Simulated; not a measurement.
# ScBi (model cell, started as zinc blende): phonon inputs changed, part 2 of 2

Aim: a phonon run on ScBi (model cell, started as zinc blende) at the usual settings, then tests of other inputs against it.

DFT PBEsol, scalar-relativistic, plane waves, norm-conserving pseudopotentials.

So far, highest frequency on the path or at a solved wavevector (cm⁻¹): step 3 (response at finite wavevector) 219.

The structure was built from a prototype and need not be the compound's stable phase.

### 5. Test: no field response

The change under test: no field response. Against the base run the input also has a 2×2×2 q mesh.

The program solved the field response by itself, so the dipole term is present after all.

Contents of input.yaml:

```yaml
crystal:
  lattice:
    - [0.0, 3.3196857939, 3.3196857939]
    - [3.3196857939, 0.0, 3.3196857939]
    - [3.3196857939, 3.3196857939, 0.0]
  atoms:
    - { symbol: Sc, position: [0.0, 0.0, 0.0] }
    - { symbol: Bi, position: [0.25, 0.25, 0.25] }
kpoints:
  mp_grid: { grid: [8, 8, 8] }
hamiltonian:
  xc: pbesol
  pseudopotentials: { kind: nc }
scf:
  occupations: { method: fixed }
output:
  eigenvalues: true
phonons:
  method: dfpt
  qmesh: [2, 2, 2]
  temperatures: { t_max: 1000, t_step: 50 }
  qpath:
    path:
      - [[0.0, 0.0, 0.0], [-0.5, -0.5, 0.0], [-0.375, -0.375, 0.25]]
      - [[-0.375, 0.0, 0.375], [0.0, 0.0, 0.0], [0.0, 0.0, 0.5], [-0.5, -0.25, 0.25], [-0.5, -0.5, 0.0]]
    npoints: 10
```

On the command line:

```sh
$ dft run input.yaml --threads 4 --pin off --max-ram 10240MiB --backend cpu --events-out ev --progress --plain --runs-dir out
```

Numbers of over 12 decimals in the logs are rounded to 6 here.

Log:

```text
[...]
Crystal: 2 atoms, lattice volume = 73.168 Å³
Basis set: ecut = 1061.244064 eV, 5769 PW (Γ), exchange–correlation on 100×100×100 points (8 copies of the dense FFT grid, shifted against one another)
Bands: 17, of which v1, the nominal top of the filled ones, is band 13 counted from 1 (12 counted from 0)
Symmetry: 24 space group operations
k-points: 29 of 512 (time reversal used)
[...]
SCF iter   1: F=—  HF=-3538.311823 eV  |F-HF|=—  |Δ(HF+E_count)|=         —  Δρ=3.95e-2  dr2=1.28e0  ethr=3.10e-3  ⟨swp⟩=4.1  Hψ=1892  notcnv=0  defer=11
[...]
SCF iter  11: F=-3538.033713 eV  HF=-3538.033713 eV  |F-HF|=9.09e-13  |Δ(HF+E_count)|=  2.82e-11  Δρ=5.94e-8  dr2=2.00e-12  ethr=1.00e-12  ⟨swp⟩=9.2  Hψ=3213  notcnv=0
SCF 1 converged in 11 iterations: F = -3538.033713 eV  dr2 = 2.00e-12
k-points: 95 of 512 (irreducible under 4 space group operations, time reversal used)
[...]
iter 1 solved again at ethr=2.94e-7 eV; its pass at ethr=3.10e-3 eV (dr2=7.64e-5 eV) is discarded
SCF iter   1: F=—  HF=-3538.033776 eV  |F-HF|=—  |Δ(HF+E_count)|=         —  Δρ=5.37e-7  dr2=1.32e-10  ethr=2.94e-7  ⟨swp⟩=4.6  Hψ=12162  notcnv=0  defer=185
eigensolver tolerance schedule: the retry pair's looser diagonalisation over-reported the residual by 579767.31 of it (diagonalisation noise at an unbounded share of the residual, at the tolerance the schedule requests for it); recorded, not acted on — ethr = c·dr2/N_el stays at c = 1.0e-1
[...]
SCF iter   2: F=—  HF=-3538.033713 eV  |F-HF|=—  |Δ(HF+E_count)|=   6.27e-5  Δρ=4.13e-7  dr2=1.81e-10  ethr=1.00e-12  ⟨swp⟩=5.1  Hψ=6259  notcnv=0  defer=148
SCF iter   3: F=-3538.033713 eV  HF=-3538.033713 eV  |F-HF|=5.91e-12  |Δ(HF+E_count)|=  3.46e-11  Δρ=2.27e-7  dr2=1.82e-11  ethr=1.00e-12  ⟨swp⟩=5.8  Hψ=6375  notcnv=0
SCF 2 converged in 3 iterations: F = -3538.033713 eV  dr2 = 1.82e-11
[...]
Bands: 14, of which v1, the nominal top of the filled ones, is band 13 counted from 1 (12 counted from 0)
k-points: 60 of 512 (irreducible under 6 space group operations, time reversal used)
[...]
Eigensolver: Dense (60 Hₖ)
SCF iter   1: F=—  HF=-3538.029036 eV  |F-HF|=—  |Δ(HF+E_count)|=         —  Δρ=6.85e-5  dr2=4.34e-7  ethr=1.00e-1
[...]
SCF iter   4: F=-3538.029037 eV  HF=-3538.029037 eV  |F-HF|=4.56e-10  |Δ(HF+E_count)|=   2.69e-8  Δρ=1.06e-6  dr2=2.98e-10  ethr=4.73e-10
SCF 1 converged in 4 iterations: F = -3538.029037 eV  dr2 = 2.98e-10
[...]
SCF converged after 11 iterations
Free energy (F): -3538.033713 eV
[...]
Internal energy: -3538.033713 eV  (E = F + TS)
E sigma→0 (E₀):  -3538.033713 eV
Fermi energy:    5.916458 eV
[...]
--- Band table (eV; the first three rows and the last of 29) ---
  k-point 0: bands = [... 9 lower, -3.7544, 5.6597, 5.6597, 5.6597, 8.1089, 8.1089, 8.6643, 11.3481]
  k-point 1: bands = [... 9 lower, -3.6843, 5.2775, 5.6900, 5.6900, 8.0754, 8.0754, 9.0664, 10.6857]
  k-point 2: bands = [... 9 lower, -3.5065, 4.5941, 5.7538, 5.7538, 8.0491, 8.0491, 9.1262, 10.2568]
  k-point 28: bands = [... 9 lower, -3.0543, 4.6646, 4.6962, 5.7091, 7.3257, 8.0886, 8.2994, 8.6651]
[...]
ASR residual: 9.197e-5 → 0.000e0 eV/Å²; symmetrization residual: 3.406e-6 eV/Å²
  ASR residual per site (eV/Å²): 3.32e-5 9.20e-5
  Γ frequencies (cm⁻¹): 0.00 0.00 0.00 188.56 188.56 188.56
  Unit cell's response to a homogeneous field: 3 representative field directions (Σ response iterations 9)
  ε∞ (high-frequency dielectric tensor):
       10.383471     0.000000    -0.000000
        0.000000    10.383471     0.000000
       -0.000000     0.000000    10.383471
  ε⁰ (static dielectric tensor): not given — the deck does not say what the cell's rigid motions are, and on a molecule in a box or a wire the rigid rotations would enter the sum over the modes at Γ. For a crystal or a slab, whose only rigid motions are the translations, set phonons.rigid_motions: translations.
  Born effective charges Z* (e; rows j = field, columns β = displacement):
    site 0:
         2.64477    0.00000    0.00000
         0.00000    2.64477    0.00000
         0.00000   -0.00000    2.64477
    site 1:
        -2.64477   -0.00000   -0.00000
        -0.00000   -2.64477   -0.00000
        -0.00000    0.00000   -2.64477
  Z* charge neutrality: 2.221e-4 e pre-enforcement
  solved inside a basis spanned on the 8×8×8 k-mesh, on 8×8×8 k-points, its susceptibility summed on 12×12×12: ε∞ is read to err by 3.3e-2, Z* by 1.6e-2 e; Z* is corrected for what the basis lacks
  optical modes at Γ without the LO–TO term, one row a degenerate level:
      ω (cm⁻¹)  modes    IR ((D/Å)²/amu)
        188.56      3            13.0855
  optical modes at Γ + LO–TO along q̂ = [1.0000, 0.0000, 0.0000]:
      ω (cm⁻¹)  modes    IR ((D/Å)²/amu)
        188.56      2             8.7237
        218.63      1             4.3618
  optical modes at Γ + LO–TO along q̂ = [0.0000, 1.0000, 0.0000]:
      ω (cm⁻¹)  modes    IR ((D/Å)²/amu)
        188.56      2             8.7237
        218.63      1             4.3618
  optical modes at Γ + LO–TO along q̂ = [0.0000, 0.0000, 1.0000]:
      ω (cm⁻¹)  modes    IR ((D/Å)²/amu)
        188.56      2             8.7237
        218.63      1             4.3618
--- Phonons (arbitrary-q DFPT): 3 irreducible q on the 2×2×2 mesh ---
[...]
interpolated dispersion: 63 rows × 6 modes
[...]
zero-point energy: 0.044622 eV/cell   skipped modes (ω ≤ 0): 3   left out of the sums: 1.22e-4 of the cell's modes: C_V's classical limit lies that fraction below 3 k_B per atom; for a crystal, a wire or a layer, F and S can be off by more, and a phonons.interpolated_qmesh denser along its periods is the remedy for the sampling
```

The job ended after 1.8 min (4 threads of Arm Neoverse V2, shared host; peak memory 2.3 GiB; 7.2 min of CPU time).

Numbers from this step:

```
miss of the charge sum rule                                : 2.22e-4 e
estimated error of the dielectric tensor                   : 0.03275
estimated error of the Born charges                        : 0.01593 e
lowest frequency on the path                               : 0 cm⁻¹
mean frequency                                             : 120 cm⁻¹
Debye temperature (second moment)                          : 270 K
logarithmic mean frequency                                 : 80.2 cm⁻¹
lowest mode on the q mesh (acoustic modes at Γ apart)      : 15.02 cm⁻¹
zero-point energy per atom                                 : 22.31 meV
heat capacity at 300 K                                     : 23.97 J/(mol atoms K)
vibrational entropy at 300 K                               : 49.27 J/(mol atoms K)
edges of the widest gap between branches, on path and mesh : 89.6, 188.6 cm⁻¹
```

Frequencies (cm⁻¹) solved at each irreducible wavevector; negative means imaginary. Frequencies by wavevector, by row:

```csv
q in reciprocal lattice units,star,mode 1,mode 2,mode 3,mode 4,mode 5,mode 6
0 0 0,1,0,0,0,188.6,188.6,188.6
0 0 -0.5,4,15,15,77,194.4,194.4,215
0 -0.5 -0.5,3,20.3,20.3,89.6,193.3,193.3,210.6
```

Without the LO-TO term. Patterns of degenerate modes are one choice out of their space. Modes at Γ, with each element's share of the kinetic energy:

```csv
mode,frequency (cm⁻¹),symmetry,Sc %,Bi %
1,0.0,acoustic,18,82
2,0.0,acoustic,18,82
3,0.0,acoustic,18,82
4,188.6,T2,82,18
5,188.6,T2,82,18
6,188.6,T2,82,18
```

With no field response the modes at Γ move by less than 0.1 cm⁻¹.

### 6. Test: Gaussian smearing 0.3 eV

The change under test: Gaussian smearing 0.3 eV. Smearing changes how the states near the Fermi level or the gap screen a displacement. Against the base run the input also has a 2×2×2 q mesh and no typed dielectric and Born tensors.

Changes to input.yaml since step 5:

```diff
@@ -14,3 +14,3 @@
 scf:
-  occupations: { method: fixed }
+  occupations: { method: gaussian, width: 0.3 }
 output:
```

Log:

```text
[...]
band count auto-derived: 18, from the close of a first SCF at 17 (N_el = 26.0; filled up to band 13; 17 by the electrons, moments and atoms)
[...]
Crystal: 2 atoms, lattice volume = 73.168 Å³
Basis set: ecut = 1061.244064 eV, 5769 PW (Γ), exchange–correlation on 100×100×100 points (8 copies of the dense FFT grid, shifted against one another)
Bands: 17, of which v1, the nominal top of the filled ones, is band 13 counted from 1 (12 counted from 0)
Symmetry: 24 space group operations
k-points: 29 of 512 (time reversal used)
[...]
SCF iter   1: F=—  HF=-3538.311785 eV  |F-HF|=—  |Δ(HF+E_count)|=         —  Δρ=3.95e-2  dr2=1.27e0  ethr=3.10e-3  ⟨swp⟩=4.1  Hψ=2051  notcnv=0
[...]
SCF iter   8: F=-3538.033735 eV  HF=-3538.033735 eV  |F-HF|=4.17e-10  |Δ(HF+E_count)|=   6.66e-8  Δρ=3.76e-6  dr2=5.36e-9  ethr=3.85e-10  ⟨swp⟩=5.0  Hψ=1838  notcnv=0
SCF 1, on 17 bands, converged in 8 iterations: F = -3538.033735 eV; the run's SCF on all bands comes behind
Bands: 18, of which v1, the nominal top of the filled ones, is band 13 counted from 1 (12 counted from 0)
[...]
SCF iter   5: F=-3538.033735 eV  HF=-3538.033735 eV  |F-HF|=8.19e-12  |Δ(HF+E_count)|=  8.50e-11  Δρ=1.53e-7  dr2=5.80e-12  ethr=1.00e-12  ⟨swp⟩=5.9  Hψ=2809  notcnv=0
SCF 2 converged in 5 iterations: F = -3538.033735 eV  dr2 = 5.80e-12
[...]
SCF iter   2: F=-3538.033735 eV  HF=-3538.033735 eV  |F-HF|=3.89e-10  |Δ(HF+E_count)|=   1.73e-7  Δρ=6.37e-7  dr2=4.68e-10  ethr=1.00e-12  ⟨swp⟩=7.6  Hψ=2799  notcnv=0
SCF 3, on 17 bands, converged in 2 iterations: F = -3538.033735 eV; the run's SCF on all bands comes behind
[...]
SCF iter   8: F=-3538.033735 eV  HF=-3538.033735 eV  |F-HF|=0.00e0  |Δ(HF+E_count)|=  1.36e-12  Δρ=3.01e-8  dr2=3.44e-13  ethr=1.00e-12  ⟨swp⟩=2.0  Hψ=1015  notcnv=0
SCF 4 converged in 8 iterations: F = -3538.033735 eV  dr2 = 3.44e-13
k-points: 95 of 512 (irreducible under 4 space group operations, time reversal used)
[...]
SCF iter   4: F=-3538.033713 eV  HF=-3538.033713 eV  |F-HF|=3.18e-12  |Δ(HF+E_count)|=  6.59e-11  Δρ=3.80e-7  dr2=5.08e-11  ethr=1.00e-12  ⟨swp⟩=5.4  Hψ=7163  notcnv=0
SCF 5 converged in 4 iterations: F = -3538.033713 eV  dr2 = 5.08e-11
[...]
Bands: 14, of which v1, the nominal top of the filled ones, is band 13 counted from 1 (12 counted from 0)
k-points: 60 of 512 (irreducible under 6 space group operations, time reversal used)
[...]
Eigensolver: Dense (60 Hₖ)
SCF iter   1: F=—  HF=-3538.029036 eV  |F-HF|=—  |Δ(HF+E_count)|=         —  Δρ=6.86e-5  dr2=4.35e-7  ethr=1.00e-1
[...]
SCF iter   4: F=-3538.029037 eV  HF=-3538.029037 eV  |F-HF|=4.63e-10  |Δ(HF+E_count)|=   2.76e-8  Δρ=1.07e-6  dr2=2.99e-10  ethr=4.70e-10
SCF 1 converged in 4 iterations: F = -3538.029037 eV  dr2 = 2.99e-10
[...]
SCF converged after 13 iterations (8 of them on 17 bands)
Free energy (F): -3538.033735 eV
[...]
Internal energy: -3538.033425 eV  (E = F + TS)
E sigma→0 (E₀):  -3538.033580 eV
Entropy (-TS):   -0.000310 eV (-0.155 meV/atom)
Fermi energy:    6.629210 eV
[...]
--- Band table (eV; the first three rows and the last of 29) ---
  k-point 0: bands = [... 9 lower, -3.7544, 5.6597, 5.6597, 5.6597, 8.1089, 8.1089, 8.6642, 11.3481, ... 1 higher]
  k-point 1: bands = [... 9 lower, -3.6844, 5.2775, 5.6899, 5.6899, 8.0755, 8.0755, 9.0664, 10.6857, ... 1 higher]
  k-point 2: bands = [... 9 lower, -3.5066, 4.5941, 5.7538, 5.7538, 8.0491, 8.0491, 9.1262, 10.2568, ... 1 higher]
  k-point 28: bands = [... 9 lower, -3.0544, 4.6645, 4.6962, 5.7091, 7.3257, 8.0887, 8.2995, 8.6652, ... 1 higher]
[...]
ASR residual: 2.179e-4 → 0.000e0 eV/Å²; symmetrization residual: 2.114e-6 eV/Å²
  ASR residual per site (eV/Å²): 2.18e-4 5.55e-5
  Γ frequencies (cm⁻¹): 0.00 0.00 0.00 188.55 188.55 188.55
[...]
ε∞ (high-frequency dielectric tensor):
       10.383472     0.000000     0.000000
        0.000000    10.383472     0.000000
        0.000000     0.000000    10.383472
[...]
Born effective charges Z* (e; rows j = field, columns β = displacement):
    site 0:
         2.64477   -0.00000    0.00000
         0.00000    2.64477   -0.00000
        -0.00000    0.00000    2.64477
    site 1:
        -2.64477    0.00000   -0.00000
        -0.00000   -2.64477    0.00000
         0.00000   -0.00000   -2.64477
  Z* charge neutrality: 2.222e-4 e pre-enforcement
[...]
optical modes at Γ without the LO–TO term, one row a degenerate level:
      ω (cm⁻¹)  modes    IR ((D/Å)²/amu)
        188.55      3            13.0855
  optical modes at Γ + LO–TO along q̂ = [1.0000, 0.0000, 0.0000]:
      ω (cm⁻¹)  modes    IR ((D/Å)²/amu)
        188.55      2             8.7237
        218.62      1             4.3618
  optical modes at Γ + LO–TO along q̂ = [0.0000, 1.0000, 0.0000]:
      ω (cm⁻¹)  modes    IR ((D/Å)²/amu)
        188.55      2             8.7237
        218.62      1             4.3618
  optical modes at Γ + LO–TO along q̂ = [0.0000, 0.0000, 1.0000]:
      ω (cm⁻¹)  modes    IR ((D/Å)²/amu)
        188.55      2             8.7237
        218.62      1             4.3618
--- Phonons (arbitrary-q DFPT): 3 irreducible q on the 2×2×2 mesh ---
[...]
interpolated dispersion: 63 rows × 6 modes
[...]
```

Run time: 2.2 min. Hardware: 4 threads; peak memory 2.3 GiB.

Numbers from this step:

```yaml
sum_rule_residual_before_enforcement: 2.18e-4 eV/Å²
mean_frequency: 119.9 cm⁻¹
logarithmic_mean_frequency: 80.1 cm⁻¹
lowest_mode_on_the_q_mesh_acoustic_modes_at_gamma_apart: 14.99 cm⁻¹
zero_point_energy_per_atom: 22.3 meV
vibrational_entropy_at_300_k: 49.28 J/(mol atoms K)
edges_of_the_widest_gap_between_branches_on_path_and_mesh: 89.6, 188.5 cm⁻¹
```

Frequencies (cm⁻¹) solved at each irreducible wavevector; negative means imaginary. Frequencies by wavevector, by row:

```csv
q in reciprocal lattice units,star,mode 1,mode 2,mode 3,mode 4,mode 5,mode 6
0 0 0,1,0,0,0,188.6,188.6,188.6
0 0 -0.5,4,15,15,77,194.4,194.4,214.9
0 -0.5 -0.5,3,20.3,20.3,89.6,193.3,193.3,210.5
```

Without the LO-TO term. Patterns of degenerate modes are one choice out of their space. Modes at Γ, with each element's share of the kinetic energy:

```csv
mode,frequency (cm⁻¹),symmetry,Sc %,Bi %
1,0.0,acoustic,18,82
2,0.0,acoustic,18,82
3,0.0,acoustic,18,82
4,188.6,T2,82,18
5,188.6,T2,82,18
6,188.6,T2,82,18
```

With Gaussian smearing 0.3 eV the modes at Γ move by less than 0.1 cm⁻¹.

### 7. Outcome

- highest optical mode at the zone centre (no LO-TO term), base: 189 cm⁻¹
- lowest optical zone-centre mode, base: 189 cm⁻¹
- highest optical mode at the zone centre (no LO-TO term), no field response: 189 cm⁻¹
- lowest optical zone-centre mode, no field response: 189 cm⁻¹
- highest optical mode at the zone centre (no LO-TO term), Gaussian smearing 0.3 eV: 189 cm⁻¹
- lowest optical zone-centre mode, Gaussian smearing 0.3 eV: 189 cm⁻¹

With Anderson mixing at beta 1.5 the run was refused at the start: mixing far too strong. With no field response the modes at Γ move by less than 0.1 cm⁻¹. With Gaussian smearing 0.3 eV the modes at Γ move by less than 0.1 cm⁻¹. The program warns that the interpolation holds no quadrupole term, so branches close to Γ can be off in this crystal. Spin-orbit coupling is left out, which can matter for the heavy elements here. The starting cell was built on a prototype and not taken from a measurement, so the phase need not exist. These are harmonic frequencies at zero temperature: anharmonic shifts, linewidths and thermal expansion are left out.

[Logs are printed without paths, hosts, clocks, repeated set-up lines and the standing remarks that a program may print on its own settings, such as how far it seeks lower states.]

[Hosts, paths, dates, database ids (printed as entryN), source tags and the programs' standing remarks are cut or masked in the printed files.]
